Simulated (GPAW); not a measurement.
# Cu (Copper, Fm-3m): the Cu K absorption edge

Aim: the near-edge shape at the Cu K edge of Cu (Copper, Fm-3m), and what the core hole does to it.

Main program and level: GPAW 26.7.0; X-ray absorption from dipole matrix elements to empty bands, plane-wave PAW LDA.

## Step 1: Starting point

It takes space group Fm-3m (No. 225, cubic). The conventional cell has a = 3.615 Å, b = 3.615 Å, c = 3.615 Å, α = 90.00°, β = 90.00°, γ = 90.00°. Nearest to Cu lie 12 Cu at 2.56 Å.

As a file:

```cif
data_structure
_symmetry_space_group_name_H-M 'Fm-3m'
_symmetry_Int_Tables_number 225
_cell_length_a 3.6150
_cell_length_b 3.6150
_cell_length_c 3.6150
_cell_angle_alpha 90.000
_cell_angle_beta 90.000
_cell_angle_gamma 90.000
_cell_volume 47.24
loop_
_atom_site_label
_atom_site_type_symbol
_atom_site_symmetry_multiplicity
_atom_site_Wyckoff_symbol
_atom_site_fract_x
_atom_site_fract_y
_atom_site_fract_z
_atom_site_occupancy
Cu1 Cu 4 a 0.00000 0.00000 0.00000 1
```

## Step 2: The field without a hole

The ground state comes first: it tells whether the system has a gap, which decides how the excited electron is treated.

Input file scf.py:

```python
import numpy as np
from ase import Atoms
from ase.parallel import parprint, paropen
from gpaw import GPAW, PW, FermiDirac, Mixer, MixerDif, setup_paths
from gpaw.test import gen
setup_paths.insert(0, '.')
gen('Cu', name='nch1s', xcname='LDA', corehole=(1, 0, 0), write_xml=True)
from gpaw.mpi import world
world.barrier()

atoms = Atoms('Cu',
    cell=[[0, 1.8075, 1.8075],
     [1.8075, 0, 1.8075],
     [1.8075, 1.8075, 0]],
    scaled_positions=[[0, 0, 0]],
    pbc=True)
atoms.calc = calc = GPAW(legacy_gpaw=True, mode=PW(430), xc='LDA', setups={0: 'nch1s'},
    kpts={'size': (12, 12, 12), 'gamma': True}, occupations=FermiDirac(0.05),
    charge=0, mixer=Mixer(0.1, 5, 50), maxiter=150,
    convergence={'density': 0.0001}, txt='scf.txt')
energy = atoms.get_potential_energy() + calc.get_reference_energy()
ef = calc.get_fermi_level()
out = dict(energy=energy, fermi=ef, forces=atoms.get_forces().tolist())
parprint(f'all-electron energy {energy:.4f} eV, Fermi level {ef:.4f} eV')
ev = np.array([[calc.get_eigenvalues(k, s) for k in range(len(calc.get_ibz_k_points()))] for s in range(calc.get_number_of_spins())])
out['homo'], out['lumo'], out['counts'] = ev[ev < ef].max(), ev[ev > ef].min(), sorted(set((ev < ef).sum((0, 2)).tolist()))
out['filled'] = (ev[:, 0] < ef).sum(1).tolist()
import json
with paropen('out.json', 'w') as f:
    json.dump(out, f)
```

Launch:

```
$ OMP_NUM_THREADS=1 mpirun -n 2 gpaw python scf.py
```

Numbers of over 12 decimals in the logs are rounded to 6 here.

Log:

```text
Input parameters:
  convergence: {density: 0.0001}
  kpts: {gamma: True,
         size: (12, 12, 12)}
  maxiter: 150
  mixer: {backend: pulay,
          beta: 0.1,
          method: separate,
          nmaxold: 5,
          weight: 50}
  mode: {ecut: 430.0,
         name: pw}
  occupations: {fixmagmom: False,
                name: fermi-dirac,
                width: 0.05}
  setups: {0: nch1s}

Initialize ...

[... PAW data sets ...]

Reference energy: -44951.097053  # eV

Spin-paired calculation

[... convergence settings ...]
Symmetries present (total): 48
  [... symmetry matrices ...]

1728 k-points: 12 x 12 x 12 Monkhorst-Pack grid + [1/24,1/24,1/24]
72 k-points in the irreducible part of the Brillouin zone
       k-points in crystal coordinates                weights
   0:    -0.00000000   -0.00000000   -0.00000000          1/1728
   1:     0.08333333    0.08333333   -0.00000000          6/1728
   2:     0.08333333    0.08333333    0.08333333          8/1728
   3:     0.16666667    0.08333333    0.08333333         12/1728
   4:     0.16666667    0.16666667   -0.00000000          6/1728
   5:     0.16666667    0.16666667    0.08333333         24/1728
   6:     0.16666667    0.16666667    0.16666667          8/1728
   7:     0.25000000    0.16666667    0.08333333         24/1728
   8:     0.25000000    0.16666667    0.16666667         24/1728
   9:     0.25000000    0.25000000   -0.00000000          6/1728
          ...
  71:     0.50000000    0.50000000    0.50000000          4/1728

Wave functions: Plane wave expansion
  Cutoff energy: 430.000 eV
  Number of coefficients (min, max): 230, 259
  Pulay-stress correction: 0.000000 eV/Ang^3 (de/decut=0.000000)
  Using FFTW library
  Wavefunction extrapolation:
    Improved wavefunction reuse through dual PAW basis

Occupation numbers: Fermi-Dirac:
  width: 0.0500  # eV

Eigensolver
   Davidson(niter=2)

Densities:
  Coarse grid: 14*14*14 grid
  Fine grid: 28*28*28 grid
  Total Charge: 0.000000

Density mixing:
  Method: separate
  Backend: pulay
  Linear mixing parameter: 0.1
  old densities: 5
  Width of damping distribution: 1.1
  Damping of long wavelength oscillations: 50

[... Hamiltonian set-up ...]
Number of atoms: 1
Number of atomic orbitals: 9
Number of bands in calculation: 9
Number of valence electrons: 11
Bands to converge: occupied

... initialized

Initializing position-dependent things.

Density initialized from atomic densities
Creating initial wave functions:
  9 bands from LCAO basis set

       Cu

Atomic positions and initial magnetic moments

Positions:
   0 Cu     0.000000    0.000000    0.000000    ( 0.0000,  0.0000,  0.0000)

Unit cell:
           periodic     x           y           z      points  spacing
  1. axis:    yes    0.000000    1.807500    1.807500    14     0.1491
  2. axis:    yes    1.807500    0.000000    1.807500    14     0.1491
  3. axis:    yes    1.807500    1.807500    0.000000    14     0.1491

  Lengths:   2.556191   2.556191   2.556191
  Angles:   60.000000  60.000000  60.000000

Effective grid spacing dv^(1/3) = 0.1627

iter:   1    -5.592595
iter:   2    -4.920424   -1.69  -1.17
iter:   3    -4.592905   -1.23  -1.36
iter:   4    -4.577729   -2.94  -1.86
iter:   5    -4.564078   -3.00  -1.98
iter:   6    -4.563932   -4.33  -2.92
iter:   7    -4.568300c  -3.38  -3.08
iter:   8    -4.563827c  -3.19  -2.39
iter:   9    -4.563806c  -5.52  -3.43
iter:  10    -4.563806c  -7.00  -4.01c
iter:  11    -4.563805c  -6.19  -4.08c
iter:  12    -4.563804c  -7.06  -4.27c
iter:  13    -4.563804c  -9.72c -5.62c

Converged after 13 iterations.

Dipole moment: (-0.000000, -0.000000, -0.000000) |e|*Ang

Energy contributions relative to reference atoms: (reference = -44951.097053)

Kinetic:        -13.204911
Potential:      +10.342343
External:        +0.000000
XC:              -1.807727
Entropy (-ST):   -0.002772
Local:           +0.107878
SIC:             +0.000000
--------------------------
Free energy:     -4.565190
Extrapolated:    -4.563804

Showing only first 2 kpts
 Kpt  Band  Eigenvalues  Occupancy
  0     3      4.54739    2.00000
  0     4      5.38767    2.00000
  0     5      5.38767    2.00000
  0     6     33.01407    0.00000

  1     3      4.63101    2.00000
  1     4      5.30055    2.00000
  1     5      5.42503    2.00000
  1     6     30.43652    0.00000

Fermi level: 7.51205

No gap
No difference between direct/indirect transitions

Forces in eV/Ang:
  0 Cu   -0.00000    0.00000    0.00000
Scalar-relativistic atomic LDA calculation for Cu (Copper, Z=29)
Core hole in 1s state (1s occupation: 2.0)
600 radial gridpoints.
|------------------------------------------------|
|------------------------------------------------|
[... the atom generator's iteration count ...]

Energy contributions:
-------------------------
Kinetic:    +1675.285700
XC:           -64.895881
Potential:  -3262.312180
-------------------------
Total:      -1651.922361

state      eigenvalue         ekin         rmax
-----------------------------------------------
1s^2.0 :  -324.467727   418.664247        0.034
2s^2.0 :   -38.956231    78.634526        0.197
2p^6.0 :   -33.679353    76.825479        0.158
3s^2.0 :    -4.193271    17.288793        0.614
3p^6.0 :    -2.647366    15.189343        0.619
3d^10.0:    -0.195673     9.285239        0.600
4s^1.0 :    -0.178486     1.169252        2.257
4p^0.0 :    -0.028757     0.396770        3.504
-----------------------------------------------
(units: Bohr and Hartree)

Generating PAW setup
Kinetic energy of the core from tauc = 1596.294566
Cutoffs:
rc(s)=2.200
rc(p)=2.200
rc(d)=2.000
rc(vbar)=1.800
rc(comp)=2.000
rc(nct)=2.200

Kinetic energy of the core states: 1581.264061
Charge: 0.0
Core electrons: 18.0
Valence electrons: 11.0
Pseudo-core charge: 0.387458
Shape function alpha=2.500
Pseudo-electron charge 4.216968
state    eigenvalue         norm
--------------------------------
4s(1) :    -0.178486     1.057125
*s    :     0.821514
4p(0) :    -0.028757     1.001617
*p    :     0.971243
3d(10):    -0.195673     0.277238
*d    :     0.804327
--------------------------------

Diagonalizing with gridspacing h=0.050

state   all-electron     PAW
-------------------------------
4s:      -0.178486    -0.178572
4p:      -0.028757    -0.028678
3d:      -0.195673    -0.196155
*f:                    0.071609
-------------------------------
all-electron energy -44955.6609 eV, Fermi level 7.5121 eV
```

Run time: 5.8 s. Hardware: 2 MPI ranks of Arm Neoverse V2, shared host; peak memory 0.15 GiB; 11 s of CPU time.

The mesh shows no gap, so the system is treated as a metal and the core electron is put at the Fermi level (neutral cell).

## Step 3: Spectrum without a core hole, Cu atom 1

Without a hole the spectrum is the empty density of states of the right symmetry on the absorber, weighted by matrix elements. It needs only the small cell and serves as the baseline. The data set with a hole of occupation 0 only carries the core orbital.

The absorber has 12 Cu at 2.56 Å (cuboctahedral, site symmetry m-3m).

Input file xas.py:

```python
import numpy as np
from ase import Atoms
from ase.parallel import parprint, paropen
from gpaw import GPAW, PW, FermiDirac, Mixer, MixerDif, setup_paths
from gpaw.test import gen
setup_paths.insert(0, '.')
gen('Cu', name='nch1s', xcname='LDA', corehole=(1, 0, 0), write_xml=True)
from gpaw.mpi import world
world.barrier()

atoms = Atoms('Cu',
    cell=[[0, 1.8075, 1.8075],
     [1.8075, 0, 1.8075],
     [1.8075, 1.8075, 0]],
    scaled_positions=[[0, 0, 0]],
    pbc=True)
atoms.calc = calc = GPAW(legacy_gpaw=True, mode=PW(430), xc='LDA', setups={0: 'nch1s'},
    kpts={'size': (16, 16, 16), 'gamma': True}, occupations=FermiDirac(0.1),
    charge=0, mixer=Mixer(0.1, 5, 50), maxiter=150,
    convergence={'density': 0.0001}, txt='scf.txt')
energy = atoms.get_potential_energy() + calc.get_reference_energy()
ef = calc.get_fermi_level()
out = dict(energy=energy, fermi=ef, forces=atoms.get_forces().tolist())
parprint(f'all-electron energy {energy:.4f} eV, Fermi level {ef:.4f} eV')
ev = np.array([[calc.get_eigenvalues(k, s) for k in range(len(calc.get_ibz_k_points()))] for s in range(calc.get_number_of_spins())])
out['homo'], out['lumo'], out['counts'] = ev[ev < ef].max(), ev[ev > ef].min(), sorted(set((ev < ef).sum((0, 2)).tolist()))
out['filled'] = (ev[:, 0] < ef).sum(1).tolist()

from ase.units import Ha
from gpaw.xas import dipole_matrix_elements
nb = int(calc.get_number_of_electrons() / 2) + 10
top = nb
nscf = calc.fixed_density(kpts={'size': (12, 12, 12), 'gamma': True},
    convergence={'eigenstates': 1.0}, txt='nscf.txt')
nscf.diagonalize_full_hamiltonian(nbands=nb)
cell = atoms.cell.array
ops = [cell.T @ U.T @ np.linalg.inv(cell.T) for U in nscf.wfs.kd.symmetry.op_scc]
E = np.arange(-25, 34, 0.1)
fwhm = np.interp(E, [4, 25], [1.55, 3.5])
Y, X, zero, highest = 0, 0, 1e9, 1e9
for spin in range(nscf.get_number_of_spins()):
    wfs = nscf.wfs
    A = dipole_matrix_elements(wfs.setups[0])
    eps = np.zeros((wfs.kd.nibzkpts, nb))
    d = np.zeros((3, A.shape[1], wfs.kd.nibzkpts, nb), complex)
    for kpt in wfs.kpt_u:
        if kpt.s == spin and 0 in kpt.P_ani:
            eps[kpt.k] = kpt.eps_n * Ha
            d[:, :, kpt.k] = (kpt.weight * wfs.nspins / 2) ** 0.5 * np.inner(A, kpt.P_ani[0])
    world.sum(eps)
    world.sum(d)
    T = np.einsum('amkn,bmkn->abkn', d, d.conj()).real
    T = sum(np.einsum('ai,ijkn,bj->abkn', R, T, R) for R in ops) / len(ops)
    empty = eps > ef
    zero, highest = min(zero, eps[empty].min()), min(highest, eps[:, top - 1].min())
    lines = [(eps, T, empty)] if spin == 0 else lines + [(eps, T, empty)]
for eps, T, empty in lines:
    f = np.einsum('aakn->akn', T).reshape(3, -1)
    x = eps.ravel() - zero
    w = np.interp(x, E, fwhm) / 2.35482
    g = np.exp(-0.5 * ((E[:, None] - x) / w) ** 2) / (w * (2 * np.pi) ** 0.5)
    Y = Y + (f * empty.ravel()) @ g.T
    X = X + (f * ~empty.ravel()) @ g.T
out.update(E=E.round(2).tolist(), xas=Y.tolist(), xes=X.tolist(), zero=zero, valid=highest - zero, nk=len(eps), nb=nb)
for i in range(0, len(E), 10):
    parprint(f'{E[i]:7.2f}', *(f'{v:10.3e}' for v in Y[:, i]))
import json
with paropen('out.json', 'w') as f:
    json.dump(out, f)
```

Launch:

```
$ OMP_NUM_THREADS=1 mpirun -n 2 gpaw python xas.py
```

Log:

```text
Input parameters:
  convergence: {density: 0.0001}
  kpts: {gamma: True,
         size: (16, 16, 16)}
  maxiter: 150
  mixer: {backend: pulay,
          beta: 0.1,
          method: separate,
          nmaxold: 5,
          weight: 50}
  mode: {ecut: 430.0,
         name: pw}
  occupations: {fixmagmom: False,
                name: fermi-dirac,
                width: 0.1}
  setups: {0: nch1s}

Initialize ...

[...]
*d    :     0.804327
--------------------------------

Diagonalizing with gridspacing h=0.050

state   all-electron     PAW
-------------------------------
4s:      -0.178486    -0.178572
4p:      -0.028757    -0.028678
3d:      -0.195673    -0.196155
*f:                    0.071609
-------------------------------
all-electron energy -44955.6655 eV, Fermi level 7.5816 eV
[...]
32.00  1.452e-07  1.452e-07  1.452e-07
  33.00  1.476e-07  1.476e-07  1.476e-07
[key lines of the parts left out:]
Converged after 12 iterations.
Dipole moment: (0.000000, -0.000000, 0.000000) |e|*Ang
Free energy:     -4.573406
Fermi level: 7.58161
```

Wall time 9.5 s (2 MPI ranks); peak memory 0.17 GiB; 19 s of CPU time.

The Cu K spectrum, Cu atom 1, no core hole (energy from the lowest empty level; intensity scaled to a mean of 1 over the first 20 eV):

```
E (eV)  intensity
  -2.0       0.00
  -1.5       0.01
  -1.0       0.03
  -0.5       0.11
   0.0       0.26
   0.5       0.44
   1.0       0.59
   1.5       0.64
   2.0       0.62
   2.5       0.59
   3.0       0.57
   3.5       0.56
   4.0       0.56
   4.5       0.55
   5.0       0.55
   5.5       0.60
   6.0       0.67
   6.5       0.70
   7.0       0.68
   7.5       0.67
   8.0       0.72
   8.5       0.82
   9.0       0.91
   9.5       0.96
  10.0       1.00
  10.5       1.06
  11.0       1.15
  11.5       1.27
  12.0       1.39
  12.5       1.48
  13.0       1.55
  13.5       1.59
  14.0       1.61
  14.5       1.59
  15.0       1.55
  15.5       1.49
  16.0       1.43
  16.5       1.37
  17.0       1.31
  17.5       1.25
  18.0       1.19
  18.5       1.16
  19.0       1.14
  19.5       1.16
  20.0       1.21
  20.5       1.28
  21.0       1.38
  21.5       1.47
  22.0       1.54
  22.5       1.58
  23.0       1.58
  23.5       1.55
  24.0       1.51
  24.5       1.46
  25.0       1.41
  25.5       1.36
  26.0       1.30
  26.5       1.24
  27.0       1.18
  27.5       1.12
  28.0       1.08
  28.5       1.05
  29.0       1.02
  29.5       1.00
```

Main maxima below 29 eV (height): 1.6 eV (0.64), 6.4 eV (0.70), 14.0 eV (1.61) and 22.8 eV (1.59). A K edge sees empty p states on the absorber.

The same matrix elements for filled bands give the Cu K emission of Cu atom 1 (ground-state approximation; energy from the lowest empty level, largest value 1):

```
E (eV)  emission
-24.00      0.00
-23.25      0.00
-22.50      0.00
-21.75      0.00
-21.00      0.00
-20.25      0.00
-19.50      0.00
-18.75      0.00
-18.00      0.00
-17.25      0.00
-16.50      0.00
-15.75      0.00
-15.00      0.00
-14.25      0.00
-13.50      0.00
-12.75      0.00
-12.00      0.00
-11.25      0.00
-10.50      0.00
 -9.75      0.00
 -9.00      0.02
 -8.25      0.06
 -7.50      0.12
 -6.75      0.21
 -6.00      0.34
 -5.25      0.52
 -4.50      0.74
 -3.75      0.96
 -3.00      0.94
 -2.25      0.61
 -1.50      0.42
 -0.75      0.45
  0.00      0.32
  0.75      0.09
  1.50      0.01
  2.25      0.00
  3.00      0.00
```

Emission maxima: -3.4 eV (1.00).

## Step 4: Reference energy of the supercell

The photon energy needs a difference of total energies, so the cell and mesh of the coming hole run are first run without a hole.

Changes to scf.py since step 2:

```diff
@@ -10,10 +10,22 @@
 
-atoms = Atoms('Cu',
-    cell=[[0, 1.8075, 1.8075],
-     [1.8075, 0, 1.8075],
-     [1.8075, 1.8075, 0]],
-    scaled_positions=[[0, 0, 0]],
+atoms = Atoms('Cu13',
+    cell=[[-1.8075, 5.4225, 0],
+     [5.4225, 0, 1.8075],
+     [0, -1.8075, -5.4225]],
+    scaled_positions=[[0, 0, 0],
+     [0.38461538, 0.46153846, 0.15384615],
+     [0.15384615, 0.38461538, 0.46153846],
+     [0.46153846, 0.15384615, 0.38461538],
+     [0.76923077, 0.92307692, 0.30769231],
+     [0.23076923, 0.07692308, 0.69230769],
+     [0.53846154, 0.84615385, 0.61538462],
+     [0.07692308, 0.69230769, 0.23076923],
+     [0.84615385, 0.61538462, 0.53846154],
+     [0.69230769, 0.23076923, 0.07692308],
+     [0.30769231, 0.76923077, 0.92307692],
+     [0.61538462, 0.53846154, 0.84615385],
+     [0.92307692, 0.30769231, 0.76923077]],
     pbc=True)
 atoms.calc = calc = GPAW(legacy_gpaw=True, mode=PW(430), xc='LDA', setups={0: 'nch1s'},
-    kpts={'size': (12, 12, 12), 'gamma': True}, occupations=FermiDirac(0.05),
+    kpts={'size': (5, 5, 5), 'gamma': True}, occupations=FermiDirac(0.1),
     charge=0, mixer=Mixer(0.1, 5, 50), maxiter=150,
```

Launch:

```
$ OMP_NUM_THREADS=1 mpirun -n 2 gpaw python scf.py
```

Log:

```text
Input parameters:
  convergence: {density: 0.0001}
  kpts: {gamma: True,
         size: (5, 5, 5)}
  maxiter: 150
  mixer: {backend: pulay,
          beta: 0.1,
          method: separate,
          nmaxold: 5,
          weight: 50}
  mode: {ecut: 430.0,
         name: pw}
  occupations: {fixmagmom: False,
                name: fermi-dirac,
                width: 0.1}
  setups: {0: nch1s}

Initialize ...

[...]
*s    :     0.821514
4p(0) :    -0.028757     1.001617
*p    :     0.971243
3d(10):    -0.195673     0.277238
*d    :     0.804327
--------------------------------

Diagonalizing with gridspacing h=0.050

state   all-electron     PAW
-------------------------------
4s:      -0.178486    -0.178572
4p:      -0.028757    -0.028678
3d:      -0.195673    -0.196155
*f:                    0.071609
-------------------------------
all-electron energy -584423.6552 eV, Fermi level 7.6308 eV
[key lines of the parts left out:]
Converged after 12 iterations.
Dipole moment: (-0.000000, -0.000000, -0.000000) |e|*Ang
Free energy:    -59.454696
Fermi level: 7.63076
```

Run time: 81 s. Hardware: 2 MPI ranks; peak memory 0.33 GiB.

Reference energy: -584423.655 eV with the cores included.

(Continued in part 2 of 2.)

[Banner, clock and machine lines of the logs are left out without a mark of their own.]

[Logs are printed without paths, hosts, clocks, repeated set-up lines and the standing remarks that a program may print on its own settings, such as how far it seeks lower states.]

[Hosts, paths, dates, database ids (printed as entryN), source tags and the programs' standing remarks are cut or masked in the printed files.]

[Lists of maxima count a maximum above −3 eV only where it reaches 4 % of the highest in the window and stands out from its surroundings by 2 % of it (1.5 % where it reaches 55 %); shoulders and weaker maxima are passed over, and of the rest the first, up to two pre-edge ones and the few strongest are named.]
